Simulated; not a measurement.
# 2H-CrSe2 monolayer in a perpendicular field

Aim: how the 2H-CrSe2 monolayer screens a field along its normal, and what the field does to its bands. A positive field points along +c.

Main program and level: unnamed code; plane-wave DFT, PBE-D3(BJ), built-in PAW (set soft_1); PAW set soft_1.

This is a report of a sequence of runs, with most program output left out.

## Step 1: The starting structure

The cell holds 3 atoms: 2 Se and 1 Cr. Its edges and angles: a = 3.210 Å, b = 3.210 Å, c = 37.569 Å, α = 90.0°, β = 90.0°, γ = 120.0°. Vacuum lies along c.

## Step 2: Relaxation

The starting cell is a guess, so the in-plane lattice and the atoms are relaxed first, with the slab cut off from its images along the normal.

Input file input.yaml:

```yaml
crystal:
  lattice:
    - [3.21, 0.0, 0.0]
    - [-1.605, 2.7799415461, 0.0]
    - [0.0, 0.0, 37.5687251346]
  atoms:
    - { symbol: Se, position: [0.3333333333, 0.6666666667, 0.4564967254] }
    - { symbol: Cr, position: [0.0, 0.0, 0.5] }
    - { symbol: Se, position: [0.3333333333, 0.6666666667, 0.5435032746] }
  periodic: [true, true, false]
kpoints:
  mp_grid: { grid: [12, 12, 1] }
hamiltonian:
  xc: pbe
  dispersion: d3bj
  pseudopotentials: { kind: paw, paw: { folder: soft_1 } }
scf:
  occupations: { method: fermi_dirac, width: 0.05 }
  convergence: { dr2_threshold: 1.0e-09 }
relax:
  f_tol: 0.004
  max_steps: 90
  cell: {}
output:
  write_potential: true
  write_density: true
  volumetric_format: npy
```

Run with:

```console
dft run input.yaml --threads 2 --pin off --max-ram 3072MiB --backend cpu --events-out ev --progress --plain --runs-dir out
```

It took 53 s on 2 threads of Arm Neoverse V1, shared host; peak memory 0.58 GiB.

The steps of the relaxation:

```tsv
step	energy less that of the first step (eV)	largest force component (eV/Å)	volume (Å³)
1	0.0000	0.9972	335.25
2	-0.0635	0.4352	334.78
3	-0.0829	0.0430	329.28
4	-0.0835	0.0077	327.80
5	-0.0835	0.0011	327.61
6*	-0.0832	0.0013	327.61
```

Relaxation steps marked * repeat the geometry before them on a plane-wave basis chosen anew for their cell, so energy and pressure can jump there.

Forces are held to the 12 operations that the run works with; a distortion that breaks them can't arise in this run.

```tsv
cell as run	before	after	change
a (Å)	3.210	3.173	-1.1 %
b (Å)	3.210	3.173	-1.1 %
```

The atoms that moved most (Å, along periodic axes as changes of fractional coordinates times the final cell, across vacuum about the mean position):

```tsv
atom	dx	dy	dz	length
Se3	0.000	0.000	-0.061	0.061
Se1	0.000	0.000	0.061	0.061
```

The relaxed structure:

```xyz
3
Lattice="3.1732 0.0000 0.0000 -1.5866 2.7481 0.0000 0.0000 0.0000 37.5687" Properties=species:S:1:pos:R:3
Se    0.0000    1.8321   17.2109
Cr    0.0000    0.0000   18.7844
Se    0.0000    1.8321   20.3579
```

The lattice constant a goes from 3.210 to 3.173 Å.

## Step 3: Atoms held, field 0

A sawtooth potential applies the field, turning back in the middle of the vacuum. With the dipole correction the typed value is the field outside the slab. The induced dipole is small, so the SCF threshold is tight.

The cell differs from the one that the last finished run ended in (c 37.569 → 21.147 Å).

Input file input.yaml:

```yaml
crystal:
  lattice:
    - [3.1732263209, 0.0, 0.0]
    - [-1.5866131605, 2.7480946059, 0.0]
    - [0.0, 0.0, 21.146977619]
  atoms:
    - { symbol: Se, position: [0.3333333333, 0.6666666667, 0.425592733] }
    - { symbol: Cr, position: [0.0, 0.0, 0.5] }
    - { symbol: Se, position: [0.3333333333, 0.6666666667, 0.574407267] }
kpoints:
  mp_grid: { grid: [18, 18, 1] }
  band_path:
    path: [[0, 0, 0], [0.5, 0, 0], [0.33333333, 0.33333333, 0], [0, 0, 0]]
    npoints: 16
hamiltonian:
  xc: pbe
  dispersion: d3bj
  pseudopotentials: { kind: paw, paw: { folder: soft_1 } }
scf:
  occupations: { method: fermi_dirac, width: 0.02585 }
  convergence: { dr2_threshold: 1.0e-10 }
efield:
  axis: 3
  dipole_correction: true
  ramp_position: 0.97
  ramp_width: 0.06
  amplitude: 0
output:
  dos: { projected: true, e_range: [-6, 5] }
  write_potential: true
  write_density: true
  volumetric_format: npy
  elf: true
```

The job ended after 19 s (2 threads; peak memory 0.51 GiB).

This step gave:

- dipole along the normal: -3.44e-6 e·Å
- gap along the path: 0.8089 eV
- smallest direct gap along the path: 0.8089 eV
- ionisation energy, upper face: 5.205 eV
- electron affinity, upper face: 4.396 eV
- gap, the smaller of path and mesh: 0.8089 eV

Running mean over a fixed 2.8 Å (it still follows the layers) of the planar mean; the ramp of the sawtooth is left out. Table of electron's electrostatic potential energy less the Fermi level by z:

```tsv
z (Å)	electron's electrostatic potential energy less the Fermi level (eV)
3.0	4.80
3.5	4.80
4.0	4.80
4.5	4.80
5.0	4.80
5.5	4.79
6.0	4.74
6.5	4.53
7.0	3.65
7.5	2.07
8.0	0.407
8.5	-1.47
9.0	-3.69
9.5	-5.84
10.0	-6.70
10.5	-6.93
11.0	-6.77
11.5	-6.25
12.0	-4.38
12.5	-2.07
13.0	-0.134
13.5	1.61
14.0	3.21
14.5	4.38
15.0	4.71
15.5	4.78
16.0	4.80
16.5	4.80
17.0	4.80
17.5	4.80
18.0	4.80
```

The density of states has structure finer than the step of the table below, so its rows give means over 0.25 eV, whole bins alone (the curve runs from -6 to 2.38 eV). Peaks (eV: height): -5.200: 6.48, -4.020: 8.12, -2.060: 12.5, -1.730: 5.52, -0.900: 5.61, 0.860: 11.1, 1.390: 6.55.

The density of states by energy, zero at the Fermi level of the run, which the smearing sets inside the gap; means over each step:

```tsv
energy (eV)	density of states (states/eV a cell)
-5.75	1.70
-5.50	2.27
-5.25	3.31
-5.00	1.94
-4.75	0.768
-4.50	1.41
-4.25	3.09
-4.00	3.19
-3.75	1.61
-3.50	1.69
-3.25	1.89
-3.00	2.19
-2.75	2.82
-2.50	2.14
-2.25	1.65
-2.00	6.08
-1.75	3.79
-1.50	2.89
-1.25	1.37
-1.00	2.92
-0.75	3.82
-0.50	1.04
-0.25	0
0.00	0
0.25	0
0.50	1.14
0.75	6.15
1.00	4.05
1.25	3.10
1.50	4.12
1.75	2.02
2.00	1.48
2.25	1.19
```

Projected DOS per atom over height of the atomic layer and energy from the Fermi level. Layers: Se Cr Se from below.

Ten even steps from '0' (0.00 states/eV) to '9' (2.99 states/eV), each cell a mean:
```
111
131
272
191
191
000
000
030
191
121
343
464
121
232
222
212
313
323
101
212
313
212
```
Columns: height of the atomic layer (Å) from 9 to 12.1; rows upwards: energy from the Fermi level (eV) from -5.96 to 2.32.

The electronic bands at the labelled points (eV, zero at the Fermi level of the run, which the smearing sets inside the gap):

```tsv
point	band 20	band 21	band 22	band 23	band 24	band 25	band 26	band 27
Γ	-2.03	-1.27	-1.27	-0.67	2.53	2.53	2.67	2.67
halfway	-2.06	-1.83	-1.57	-1.00	0.91	1.46	1.48	2.73
M	-2.68	-2.07	-1.16	-1.05	0.63	0.87	2.51	2.79
halfway	-3.28	-2.96	-2.06	-0.61	0.60	1.10	1.76	2.71
K	-3.94	-3.77	-2.11	-0.40	0.40	1.29	1.50	2.90
halfway	-2.88	-2.06	-1.48	-0.91	0.79	1.08	1.26	2.60
Γ	-2.03	-1.27	-1.27	-0.67	2.53	2.53	2.67	2.67
```

ELF in the ca plane at fractional y = 0.667, with atoms of Se within 0.2 Å of it. It is the smooth field of the valence electrons, not physical close to the nuclei.

Values, 5 rows by 16 columns, each cell a mean:
```
0.00 0.00 0.00 0.00 0.00 0.02 0.14 0.31 0.16 0.16 0.30 0.13 0.02 0.00 0.00 0.00
0.00 0.00 0.00 0.00 0.01 0.14 0.49 0.61 0.29 0.31 0.61 0.48 0.13 0.01 0.00 0.00
0.00 0.00 0.00 0.00 0.05 0.50 0.84 0.53 0.49 0.50 0.53 0.84 0.48 0.04 0.00 0.00
0.00 0.00 0.00 0.00 0.06 0.56 0.85 0.37 0.49 0.50 0.37 0.85 0.55 0.06 0.00 0.00
0.00 0.00 0.00 0.00 0.02 0.27 0.70 0.71 0.40 0.41 0.71 0.69 0.25 0.02 0.00 0.00
```
Columns run along c (16.0 Å, from fractional 0.08 to 0.84 of the cell), rows up along a (3.2 Å). Atoms in or near the plane, at fractional coordinates: Se at (0.43, 0.33), Se at (0.57, 0.33).

Electrostatic potential energy in the ca plane at fractional y = 0.667, with atoms of Se within 0.2 Å of it. With pseudopotentials it is smooth inside the atoms' cores, unlike the true potential.

Values in eV, 5 rows by 16 columns, each cell a mean:
```
  5   5   5   5   5   5   3   1  -6  -6   1   3   5   5   5   5
  5   5   5   5   5   5   1  -6  -4  -4  -6   1   5   5   5   5
  5   5   5   5   5   5  -7  -9  -6  -7  -9  -6   5   5   5   5
  5   5   5   5   5   5  -8  -3  -7  -8  -2  -7   5   5   5   5
  5   5   5   5   5   5  -2 -12  -4  -4 -12  -1   5   5   5   5
```
Columns run along c (16.0 Å, from fractional 0.08 to 0.84 of the cell; values clipped at the 3rd and 97th percentile), rows up along a (3.2 Å). Atoms in or near the plane, at fractional coordinates: Se at (0.43, 0.33), Se at (0.57, 0.33).

Valence density in the ca plane at fractional y = 0.667, with atoms of Se within 0.2 Å of it. It is the smooth field of the valence electrons, not physical close to the nuclei.

Values in e/Å³, 5 rows by 16 columns, each cell a mean:
```
 0  0  0  0  0  0  0  0  0  0  0  0  0  0  0  0
 0  0  0  0  0  0  0  0  0  0  0  0  0  0  0  0
 0  0  0  0  0  0  1  9  1  1  9  1  0  0  0  0
 0  0  0  0  0  0  1 17  1  1 18  1  0  0  0  0
 0  0  0  0  0  0  0  1  0  0  1  0  0  0  0  0
```
Columns run along c (16.0 Å, from fractional 0.08 to 0.84 of the cell), rows up along a (3.2 Å). Atoms in or near the plane, at fractional coordinates: Se at (0.43, 0.33), Se at (0.57, 0.33).

The gap is 0.81 eV, with the valence edge 5.21 eV and the conduction edge 4.40 eV under the upper vacuum level.

## Step 4: Atoms held, field 0.1 V/Å

Edit input.yaml of step 3 so:

```diff
@@ -24,7 +24,6 @@
   dipole_correction: true
-  ramp_position: 0.97
-  ramp_width: 0.06
-  amplitude: 0
+  ramp_position: 0.948
+  ramp_width: 0.104
+  amplitude: 0.1
 output:
-  dos: { projected: true, e_range: [-6, 5] }
   write_potential: true
@@ -32,2 +31 @@
   volumetric_format: npy
-  elf: true
```

Elapsed: 18 s, on 2 threads; peak memory 0.49 GiB.

The dipole is 0.0265 e·Å, and the gap 0.809 eV.

## Step 5: Single point, field -0.1 V/Å

Edit input.yaml of step 4 so:

```diff
@@ -26,3 +26,3 @@
   ramp_width: 0.104
-  amplitude: 0.1
+  amplitude: -0.1
 output:
```

Elapsed: 18 s, on 2 threads; peak memory 0.49 GiB; 37 s of CPU time.

The dipole is -0.0265 e·Å, and the gap 0.809 eV.

## Step 6: Response, atoms held

This step: plane-wave DFT, PBE-D3(BJ), built-in PAW (set soft_1); response to a field along the normal, atoms held; PAW set soft_1.

The dipoles give the slope, and the difference of two potentials shows where the field is screened.

This step gave:

| Quantity | Value |
| --- | --- |
| equivalent conductor thickness p/(ε₀AE) | 5.495 Å |
| distance between the outer atoms | 3.147 Å |

The dipole of the cell by applied field:

```tsv
applied field (V/Å)	dipole of the cell (e·Å)
-0.1000	-0.0265
0.0000	-3.4e-6
0.1000	0.0265
```

Local field over the applied field, running mean. From the potentials at -0.1 and 0.1 V/Å; running mean over 2.5 Å. Local field over applied field against z:

```tsv
z (Å)	local field over applied field
4.11	0.999
4.41	0.998
4.85	0.996
5.14	0.992
5.58	0.981
5.87	0.966
6.17	0.941
6.61	0.872
6.90	0.800
7.20	0.711
7.64	0.561
7.93	0.457
8.37	0.304
8.66	0.212
8.96	0.139
9.40	0.0730
9.69	0.0530
9.99	0.0405
10.43	0.0270
10.72	0.0270
11.16	0.0405
11.45	0.0530
11.75	0.0730
12.19	0.139
12.48	0.212
12.78	0.304
13.22	0.458
13.51	0.561
13.95	0.711
14.24	0.800
14.54	0.872
14.98	0.941
15.27	0.966
15.57	0.981
16.01	0.992
16.30	0.996
16.74	0.998
17.04	0.999
```

Electrons, planar mean, per unit field. The induced electron density by z:

z (Å), induced electron density (e/Å³ per V/Å) and a bar from the least value:
```
      4.5    0.00001 ##############
      5.0    0.00003 ##############
      5.5    0.00007 ###############
      6.0    0.00021 ###############
      6.5    0.00055 #################
      7.0    0.00135 ####################
      7.5    0.00277 ###########################
      8.0    0.00349 ##############################
      8.5    0.00132 ####################
      9.0    0.00084 ##################
      9.5    0.00050 #################
     10.0   -0.00076 ###########
     10.5   -0.00007 ##############
     11.0    0.00062 #################
     11.5   -0.00004 ##############
     12.0   -0.00078 ###########
     12.5   -0.00093 ##########
     13.0   -0.00309 
     13.5   -0.00320 
     14.0   -0.00171 #######
     14.5   -0.00072 ###########
     15.0   -0.00028 #############
     15.5   -0.00010 ##############
     16.0   -0.00003 ##############
     16.5   -0.00001 ##############
     17.0    0.00000 ##############
```

The smaller of the gaps on the path and on the k-mesh, counted as 0 under 0.03 eV. The gap stays at 0.809 eV for applied field from -0.1 to 0.1 V/Å.

By hand: between -0.1 and 0.1 V/Å the dipole changes by 0.05296 e·Å, a slope of 0.2648 e·Å²/V. A perfect conductor of thickness t has p = ε₀AEt, so t = 180.95 × 0.2648 / 8.720 = 5.50 Å (e/ε₀ = 180.95 V·Å, A in Å²).

The induced dipole is that of a conductor 5.50 Å thick.

## Step 7: Summary of results

```
gap without field                          : 0.809 eV
ionisation energy, upper face              : 5.21 eV
electron affinity, upper face              : 4.40 eV
equivalent conductor thickness, atoms held : 5.50 Å
```

In words: The induced dipole equals that of a perfect conductor 5.50 Å thick, while the outer atoms lie 3.15 Å apart; an out-of-plane ε follows only once a thickness t is chosen, by 1 − 1/ε = 5.50 Å / t. The gap stays within 0.01 eV of 0.81 eV over the fields run, up to 0.1 V/Å in size. Semilocal functionals give gaps that are too small, and excitons are not included. The main runs have no spin polarisation; a magnetic state could lie lower and would change these results. Spin-orbit coupling is left out.

[Logs are printed without paths, hosts, clocks, repeated set-up lines and the standing remarks that a program may print on its own settings, such as how far it seeks lower states.]

[Hosts, paths, dates, database ids (printed as entryN), source tags and the programs' standing remarks are cut or masked in the printed files.]

[Maps of the electrostatic potential energy from the program leave out the sawtooth potential of an applied field or a dipole correction, so their vacuum need not be flat; planar profiles and work functions include it.]

[The density of states shown here was stored with 400 of the rows of the run's finer table, so its peaks can read low, often by over a quarter, or be missed, and its means over a window can be off by a tenth or more.]
